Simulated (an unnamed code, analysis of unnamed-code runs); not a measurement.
# MnAl2O4 (Fd-3m): a line between two O sites for an added hole, part 2 of 3

Question: does an added hole stay on the O atom where it is started in MnAl2O4 (Fd-3m), and if so, how high is the barrier for a hop to another O site nearby? Model: a cell of 56 host atoms.

unnamed code; plane-wave PAW DFT, PBEsol+U; relaxation of all atoms of a supercell at fixed charge in a uniform background; PAW set soft_1.

So far. Step 2 (The cell without the carrier): The largest displacement from an ideal site is 0.015 Å.

## (3) The hole on the first site

The nearest neighbour or neighbours of the site start displaced and the site's starting moment is changed by the carrier's spin, since a carrier doesn't trap itself in the undistorted lattice.

Input file A.relax/input.yaml:

```yaml
crystal:
  lattice:
    - [8.2222677, 0.0, 0.0]
    - [0.0, 8.2222677, 0.0]
    - [0.0, 0.0, 8.2222677]
  atoms:
    - { symbol: Mn, position: [0.235914, 0.236197, 0.236236], spin: 5.0 }
    - { symbol: Mn, position: [0.24992, 0.75019, 0.750075], spin: 5.0 }
    - { symbol: Mn, position: [0.749924, 0.250242, 0.750244], spin: 5.0 }
    - { symbol: Mn, position: [0.749949, 0.750144, 0.250152], spin: 5.0 }
    - { symbol: Mn, position: [9.0e-06, 0.000161, 0.000151], spin: -5.0 }
    - { symbol: Mn, position: [-3.6e-05, 0.500208, 0.500169], spin: -5.0 }
    - { symbol: Mn, position: [0.499983, 0.000205, 0.500207], spin: -5.0 }
    - { symbol: Mn, position: [0.500011, 0.500213, 0.000174], spin: -5.0 }
    - { symbol: Al, position: [0.373243, 0.37346, 0.649402] }
    - { symbol: Al, position: [0.374944, 0.875176, 0.125251] }
    - { symbol: Al, position: [0.874986, 0.375268, 0.125165] }
    - { symbol: Al, position: [0.874892, 0.875237, 0.625186] }
    - { symbol: Al, position: [0.124993, 0.375244, 0.875206] }
    - { symbol: Al, position: [0.124934, 0.875144, 0.375283] }
    - { symbol: Al, position: [0.649179, 0.373411, 0.37348] }
    - { symbol: Al, position: [0.62489, 0.875109, 0.875173] }
    - { symbol: Al, position: [0.124897, 0.125258, 0.625219] }
    - { symbol: Al, position: [0.124993, 0.625225, 0.125194] }
    - { symbol: Al, position: [0.624961, 0.125156, 0.125118] }
    - { symbol: Al, position: [0.625032, 0.625138, 0.62513] }
    - { symbol: Al, position: [0.374924, 0.125174, 0.875173] }
    - { symbol: Al, position: [0.373307, 0.649342, 0.373522] }
    - { symbol: Al, position: [0.874981, 0.125167, 0.375139] }
    - { symbol: Al, position: [0.875008, 0.625244, 0.87514] }
    - { symbol: O, position: [0.392485, 0.392644, 0.392663], spin: 1.0 }
    - { symbol: O, position: [0.392389, 0.892617, 0.892614] }
    - { symbol: O, position: [0.892456, 0.392724, 0.892654] }
    - { symbol: O, position: [0.892386, 0.892607, 0.392738] }
    - { symbol: O, position: [0.142411, 0.357686, 0.642641] }
    - { symbol: O, position: [0.1424, 0.857615, 0.142681] }
    - { symbol: O, position: [0.642437, 0.357707, 0.142616] }
    - { symbol: O, position: [0.642408, 0.857695, 0.642675] }
    - { symbol: O, position: [0.392396, 0.107641, 0.107741] }
    - { symbol: O, position: [0.392448, 0.607656, 0.607719] }
    - { symbol: O, position: [0.892388, 0.107721, 0.607744] }
    - { symbol: O, position: [0.892447, 0.607703, 0.10771] }
    - { symbol: O, position: [0.107359, 0.107737, 0.392636] }
    - { symbol: O, position: [0.107497, 0.607743, 0.892652] }
    - { symbol: O, position: [0.607416, 0.107702, 0.892658] }
    - { symbol: O, position: [0.607524, 0.607703, 0.392693] }
    - { symbol: O, position: [0.357478, 0.357719, 0.857686] }
    - { symbol: O, position: [0.357407, 0.857719, 0.357779] }
    - { symbol: O, position: [0.857485, 0.357719, 0.357676] }
    - { symbol: O, position: [0.8575, 0.857706, 0.857677] }
    - { symbol: O, position: [0.107531, 0.392716, 0.107677] }
    - { symbol: O, position: [0.107472, 0.892711, 0.607688] }
    - { symbol: O, position: [0.607523, 0.392658, 0.607689] }
    - { symbol: O, position: [0.607452, 0.892615, 0.107667] }
    - { symbol: O, position: [0.14243, 0.142713, 0.85772] }
    - { symbol: O, position: [0.142447, 0.642601, 0.357722] }
    - { symbol: O, position: [0.642472, 0.142648, 0.357682] }
    - { symbol: O, position: [0.642511, 0.642666, 0.857712] }
    - { symbol: O, position: [0.357456, 0.142669, 0.642663] }
    - { symbol: O, position: [0.357565, 0.642688, 0.142728] }
    - { symbol: O, position: [0.85749, 0.142649, 0.142599] }
    - { symbol: O, position: [0.857518, 0.642682, 0.642636] }
total_charge: 1
basis:
  ecutwfc: 420
  xc_grid: 2
hamiltonian:
  xc: pbesol
  hubbard:
    sites: [{ species: Mn, l: d, u_eff: 4.5 }, { species: O, l: p, u_eff: 6.0 }]
    projectors: ortho-atomic
  pseudopotentials: { kind: paw, paw: { folder: soft_1 }, xc_functional: pbe }
kpoints:
  mp_grid: { grid: [1, 1, 1] }
magnetization:
  spin_polarized: true
  initial_magnetization: 1
  spin_locking: { lock_magnetization: hard }
scf:
  occupations: { method: fermi_dirac, width: 0.01 }
  max_iter: 120
  lower_state_search: "off"
output:
  forces: true
relax:
  f_tol: 0.015
  max_steps: 70
  escape_saddle: false
checkpoint:
  write: "../A.relax.run"
  compress: false
  write_wavefunctions: true
  write_every: 100000
```

Launch:

```sh
> dft run input.yaml --threads 4 --pin off --max-ram 9420MiB --backend cpu --events-out ev --progress --plain --runs-dir out
```

Numbers of over 12 decimals in the logs are rounded to 6 here.

Log:

```text
[...]
Crystal: 56 atoms, lattice volume = 555.872 Å³
Basis set: ecut = 420 eV, 10827 PW (Γ), exchange–correlation on 120×120×120 points (8 copies of the dense FFT grid, shifted against one another)
Bands: 236, of which v1, the nominal top of the filled ones, is band 180 counted from 1 (179 counted from 0)
Symmetry: 1 space group operations
[...]
k-points: 1
[...]
Starting moments: Σ|m| = 41 μB on 9 of 56 sites
[...]
SCF iter   1: F=—  HF=-57309.256949 eV  |F-HF|=—  |Δ(HF+E_count)|=         —  Δρ=1.14e-1 (↑8.78e-2 ↓1.14e-1)  dr2=2.38e2  dr2_m=5.18e0  M=1.000 μB ∫|m|=40.395 μB  β_m=0.30  ethr=3.10e-3  ⟨swp⟩=5.0  Hψ=1695  notcnv=0  defer=65
[...]
SCF iter  11: F=-57288.927035 eV  HF=-57288.927037 eV  |F-HF|=1.74e-6  |Δ(HF+E_count)|=   1.25e-5  Δρ=1.63e-5 (↑1.43e-5 ↓1.63e-5)  dr2=3.65e-6  dr2_m=2.39e-7  M=1.000 μB ∫|m|=40.594 μB  ethr=1.57e-9  ⟨swp⟩=2.0  Hψ=1558  notcnv=0
SCF 1 converged in 11 iterations: F = -57288.927035 eV  dr2 = 3.65e-6
[...]
relax step   1: F+E_penalty+E_count = -57288.92703533 eV  Δ(F+E_penalty+E_count) = +0.000e0 eV  max|allowed force component| = 2.811e0 eV/Å  Δτ_max = 0.0000 Å  (11 SCF iters, dr2 threshold 5.63e-6 eV, accepted)
[...]
relax step   2: F+E_penalty+E_count = -57289.38635760 eV  Δ(F+E_penalty+E_count) = -4.593e-1 eV  max|allowed force component| = 1.654e0 eV/Å  Δτ_max = 0.1121 Å  (5 SCF iters, dr2 threshold 1.00e-4 eV, accepted)
relax step   3: F+E_penalty+E_count = -57289.65212012 eV  Δ(F+E_penalty+E_count) = -2.658e-1 eV  max|allowed force component| = 4.893e-1 eV/Å  Δτ_max = 0.0876 Å  (10 SCF iters, dr2 threshold 1.00e-4 eV, accepted)
relax step   4: F+E_penalty+E_count = -57289.73302732 eV  Δ(F+E_penalty+E_count) = -8.091e-2 eV  max|allowed force component| = 4.366e-1 eV/Å  Δτ_max = 0.2000 Å  (11 SCF iters, dr2 threshold 2.10e-5 eV, accepted)
relax step   5: F+E_penalty+E_count = -57289.78055466 eV  Δ(F+E_penalty+E_count) = -4.753e-2 eV  max|allowed force component| = 2.894e-1 eV/Å  Δτ_max = 0.0503 Å  (8 SCF iters, dr2 threshold 1.67e-5 eV, accepted)
relax step   6: F+E_penalty+E_count = -57289.65058909 eV  Δ(F+E_penalty+E_count) = +1.300e-1 eV  max|allowed force component| = 1.192e0 eV/Å  Δτ_max = 0.1287 Å  (9 SCF iters, dr2 threshold 3.68e-5 eV, rejected (line search))
relax step   7: F+E_penalty+E_count = -57289.81311506 eV  Δ(F+E_penalty+E_count) = -3.256e-2 eV  max|allowed force component| = 1.236e-1 eV/Å  Δτ_max = 0.0627 Å  (12 SCF iters, accepted)
relax step   8: F+E_penalty+E_count = -57289.81794362 eV  Δ(F+E_penalty+E_count) = -4.829e-3 eV  max|allowed force component| = 7.640e-2 eV/Å  Δτ_max = 0.0501 Å  (8 SCF iters, dr2 threshold 2.79e-6 eV, accepted)
relax step   9: F+E_penalty+E_count = -57289.81931159 eV  Δ(F+E_penalty+E_count) = -1.368e-3 eV  max|allowed force component| = 1.790e-2 eV/Å  Δτ_max = 0.0156 Å  (7 SCF iters, dr2 threshold 1.07e-6 eV, accepted)
SCF iter   1: F=—  HF=-57289.818287 eV  |F-HF|=—  |Δ(HF+E_count)|=         —  Δρ=1.22e-4 (↑1.17e-4 ↓1.22e-4)  dr2=1.73e-4  dr2_m=2.23e-5  M=1.000 μB ∫|m|=40.605 μB  β_m=0.30  ethr=4.09e-7  ⟨swp⟩=4.0  Hψ=1059  notcnv=0  defer=102
[...]
SCF iter   6: F=-57289.819415 eV  HF=-57289.819415 eV  |F-HF|=5.52e-8  |Δ(HF+E_count)|=   2.89e-7  Δρ=4.61e-6 (↑1.08e-6 ↓4.61e-6)  dr2=5.92e-8  dr2_m=2.77e-8  M=1.000 μB ∫|m|=40.605 μB  ethr=2.46e-11  ⟨swp⟩=3.5  Hψ=1199  notcnv=0
SCF 10 converged in 6 iterations: F = -57289.819415 eV  dr2 = 5.92e-8
relax step  10: F+E_penalty+E_count = -57289.81941537 eV  Δ(F+E_penalty+E_count) = -1.038e-4 eV  max|allowed force component| = 9.601e-3 eV/Å  Δτ_max = 0.0014 Å  (6 SCF iters, accepted)
NSCF: frozen V_eff on 1 k-points
[...]
SCF converged after 6 iterations
Stability checked in part: among states of this total moment the steps that led to this state did not find it unstable. No probe was made; neither looks for a lower state of another moment (fixed_total_moment; see scf.lower_state_search)
Magnetization: 1.0000 μB (180.0000 up, 179.0000 down)
Absolute magnetization: 40.6141 μB (∫|ρ↑−ρ↓|, with the PAW one-centre terms)
[...]
Per-site moments (μB) at R_I (Å): [(4.008757, 0.815083), (4.069374, 0.834602), (4.069916, 0.834784), [... 53 left out ...]
Free energy (F): -57289.819415 eV
[...]
Internal energy: -57289.819415 eV  (E = F + TS)
E sigma→0 (E₀):  -57289.819415 eV
Fermi energy:    7.949802 (↑ 9.598408, ↓ 7.948965) eV
[...]
--- Forces (eV/Å), atoms counted from 1 ---
  atom   1  Mn    -0.00128454    -0.00292154    -0.00094709
  atom   2  Mn     0.00457809    -0.00103393    -0.00062102
  [... 6 atoms left out ...]
  atom   9  Al    -0.00212157     0.00089776     0.00522545
  [... 5 atoms left out ...]
  atom  15  Al     0.00508119    -0.00193715    -0.00189599
  [... 4 atoms left out ...]
  atom  20  Al    -0.00006976     0.00103699     0.00118538
  [... 1 atom left out ...]
  atom  22  Al     0.00129265    -0.00595761    -0.00013307
  [... 2 atoms left out ...]
  atom  25  O      0.00098639     0.00238236    -0.00057923
  [... 8 atoms left out ...]
  atom  34  O     -0.00644548    -0.00661698     0.00301282
  [... 5 atoms left out ...]
  atom  40  O      0.00425481    -0.00149045    -0.00241939
  [... 6 atoms left out ...]
  atom  47  O     -0.00062997    -0.00425769    -0.00423250
  [... 3 atoms left out ...]
  atom  51  O      0.00113640     0.00721009     0.00039913
  [... 1 atom left out ...]
  atom  53  O      0.00015003     0.00625685     0.00134413
  [... 3 atoms left out ...]
  max |Σ_I F_I| component: 6.41e-5 eV/Å
--- Band table (eV) ---
[...]
Occupation matrices written to <dir>
--- Relaxed structure (10 steps of the walk, 9 accepted, 0 SCFs on fresh bases) ---
  F+E_penalty+E_count = -57289.81941537 eV   max|allowed force component| = 9.601e-3 eV/Å
  atoms:
    - { symbol: Mn, position: [0.232570, 0.232822, 0.234749] }
    - { symbol: Mn, position: [0.250331, 0.748218, 0.749155] }
    [... 6 atoms left out ...]
    - { symbol: Al, position: [0.375377, 0.375619, 0.655570] }
    [... 5 atoms left out ...]
    - { symbol: Al, position: [0.638029, 0.375496, 0.373323] }
    [... 4 atoms left out ...]
    - { symbol: Al, position: [0.625696, 0.625933, 0.622504] }
    [... 1 atom left out ...]
    - { symbol: Al, position: [0.375265, 0.638335, 0.373365] }
    [... 2 atoms left out ...]
    - { symbol: O, position: [0.397474, 0.397623, 0.348758] }
    [... 8 atoms left out ...]
    - { symbol: O, position: [0.386588, 0.596599, 0.600465] }
    [... 5 atoms left out ...]
    - { symbol: O, position: [0.607470, 0.607723, 0.393111] }
    [... 6 atoms left out ...]
    - { symbol: O, position: [0.596291, 0.386776, 0.600486] }
    [... 3 atoms left out ...]
    - { symbol: O, position: [0.644888, 0.144257, 0.357589] }
    [... 1 atom left out ...]
    - { symbol: O, position: [0.358903, 0.147846, 0.646412] }
    [... 3 atoms left out ...]
```

Elapsed: 63 s, on 4 threads of AMD EPYC 7B13 (Zen 3), shared host; peak memory 1.2 GiB; 3.9 min of CPU time.

Step by step:

```
step  energy less that of the first step (eV)  largest force component (eV/Å)
   1                                   0.0000                          2.8105
   2                                  -0.4593                          1.6538
   3                                  -0.7251                          0.4893
   4                                  -0.8060                          0.4366
   5                                  -0.8535                          0.2894
   6                                  -0.7236                          1.1922
   7                                  -0.8861                          0.1236
   8                                  -0.8909                          0.0764
   9                                  -0.8923                          0.0179
  10                                  -0.8924                          0.0096
```

Relaxation step 6 was tried and not accepted.

The atoms that moved most (Å):

```
atom      dx      dy      dz  length
 O25   0.041   0.041  -0.361   0.366
 O47  -0.092  -0.048  -0.059   0.120
 O34  -0.048  -0.091  -0.060   0.119
 O41   0.003   0.003   0.115   0.115
Al15  -0.092   0.017  -0.001   0.093
Al22   0.016  -0.091  -0.001   0.092
 Mn8   0.029   0.030   0.068   0.079
 Al9   0.018   0.018   0.051   0.057
```

The moves above count from the input, in which the site's nearest neighbours were already displaced; the distances below compare with the cell without the carrier.

Distances from O25 without and with the hole:

```
atom  without (Å)  with (Å)
Al22         1.92      2.00
Al15         1.92      2.00
 Al9         1.92      2.54
 Mn1         2.03      2.13
```

The largest changes of the moments are 0.76 μB on O25, -0.06 μB on Mn1 and 0.03 μB on Mn8. The largest part sits on the chosen site.

## (4) The hole on the second site

The same start is made on the second site, to get the end of the hop.

Input file B.relax/input.yaml:

```yaml
crystal:
  lattice:
    - [8.2222677, 0.0, 0.0]
    - [0.0, 8.2222677, 0.0]
    - [0.0, 0.0, 8.2222677]
  atoms:
    - { symbol: Mn, position: [0.2499, 0.250183, 0.250223], spin: 5.0 }
    - { symbol: Mn, position: [0.24992, 0.75019, 0.750075], spin: 5.0 }
[... 6 atom lines left out ...]
    - { symbol: Al, position: [0.350864, 0.37346, 0.626903] }
[... 5 atom lines left out ...]
    - { symbol: Al, position: [0.626679, 0.373411, 0.351101] }
[... 9 atom lines left out ...]
    - { symbol: O, position: [0.392485, 0.392644, 0.392663] }
[... 8 atom lines left out ...]
    - { symbol: O, position: [0.392448, 0.607656, 0.607719] }
[... 5 atom lines left out ...]
    - { symbol: O, position: [0.607524, 0.607703, 0.392693] }
[... 6 atom lines left out ...]
    - { symbol: O, position: [0.607523, 0.392658, 0.607689], spin: 1.0 }
[... 8 atom lines left out ...]
    - { symbol: O, position: [0.857518, 0.642682, 0.642636] }
total_charge: 1
basis:
  ecutwfc: 420
  xc_grid: 2
hamiltonian:
  xc: pbesol
  hubbard:
    sites: [{ species: Mn, l: d, u_eff: 4.5 }, { species: O, l: p, u_eff: 6.0 }]
    projectors: ortho-atomic
  pseudopotentials: { kind: paw, paw: { folder: soft_1 }, xc_functional: pbe }
kpoints:
  mp_grid: { grid: [1, 1, 1] }
magnetization:
  spin_polarized: true
  initial_magnetization: 1
  spin_locking: { lock_magnetization: hard }
scf:
  occupations: { method: fermi_dirac, width: 0.01 }
  max_iter: 120
  lower_state_search: "off"
output:
  forces: true
relax:
  f_tol: 0.015
  max_steps: 70
  escape_saddle: false
checkpoint:
  write: "../B.relax.run"
  compress: false
  write_wavefunctions: true
  write_every: 100000
```

Log:

```text
[...]
Crystal: 56 atoms, lattice volume = 555.872 Å³
Basis set: ecut = 420 eV, 10827 PW (Γ), exchange–correlation on 120×120×120 points (8 copies of the dense FFT grid, shifted against one another)
Bands: 236, of which v1, the nominal top of the filled ones, is band 180 counted from 1 (179 counted from 0)
Symmetry: 1 space group operations
[...]
k-points: 1
[...]
Starting moments: Σ|m| = 41 μB on 9 of 56 sites
[...]
SCF iter   1: F=—  HF=-57309.254826 eV  |F-HF|=—  |Δ(HF+E_count)|=         —  Δρ=1.14e-1 (↑8.78e-2 ↓1.14e-1)  dr2=2.37e2  dr2_m=5.18e0  M=1.000 μB ∫|m|=40.396 μB  β_m=0.30  ethr=3.10e-3  ⟨swp⟩=5.0  Hψ=1693  notcnv=0  defer=65
[...]
F+E_penalty+E_count = -57289.81944588 eV   max|allowed force component| = 5.522e-3 eV/Å
  atoms:
    - { symbol: Mn, position: [0.251004, 0.250615, 0.252197] }
    - { symbol: Mn, position: [0.250989, 0.748183, 0.749742] }
[...]
- { symbol: Al, position: [0.344499, 0.375597, 0.624758] }
[...]
- { symbol: Al, position: [0.626833, 0.375489, 0.362094] }
[...]
- { symbol: Al, position: [0.626835, 0.638254, 0.624893] }
    [... 1 atom left out ...]
    - { symbol: Al, position: [0.377646, 0.625943, 0.374454] }
[...]
- { symbol: O, position: [0.399704, 0.386734, 0.403858] }
[...]
- { symbol: O, position: [0.399695, 0.596523, 0.613600] }
    [... 5 atoms left out ...]
    - { symbol: O, position: [0.607089, 0.607695, 0.392656] }
    [... 6 atoms left out ...]
    - { symbol: O, position: [0.651504, 0.397682, 0.602697] }
    [... 3 atoms left out ...]
    - { symbol: O, position: [0.642520, 0.144319, 0.355241] }
    [... 1 atom left out ...]
    - { symbol: O, position: [0.353672, 0.147857, 0.641213] }
    [... 3 atoms left out ...]
[key lines of the parts left out:]
SCF converged after 5 iterations
Magnetization: 1.0000 μB (180.0000 up, 179.0000 down)
Free energy (F): -57289.819446 eV
Fermi energy:    7.951152 (↑ 9.598686, ↓ 7.950246) eV
```

It took 61 s on 4 threads; peak memory 1.1 GiB; 3.8 min of CPU time.

Distances from O47 without and with the hole:

```
atom  without (Å)  with (Å)
Al20         1.92      2.00
Al15         1.92      2.00
 Al9         1.92      2.54
 Mn3         2.03      2.13
```

The largest changes of the moments are 0.76 μB on O47, -0.06 μB on Mn3 and 0.03 μB on Mn6. The largest part sits on the chosen site.

(Part 2 of 3 ends here.)

[Logs are printed without paths, hosts, clocks, repeated set-up lines and the standing remarks that a program may print on its own settings, such as how far it seeks lower states.]

[Hosts, paths, dates, database ids (printed as entryN), source tags and the programs' standing remarks are cut or masked in the printed files.]
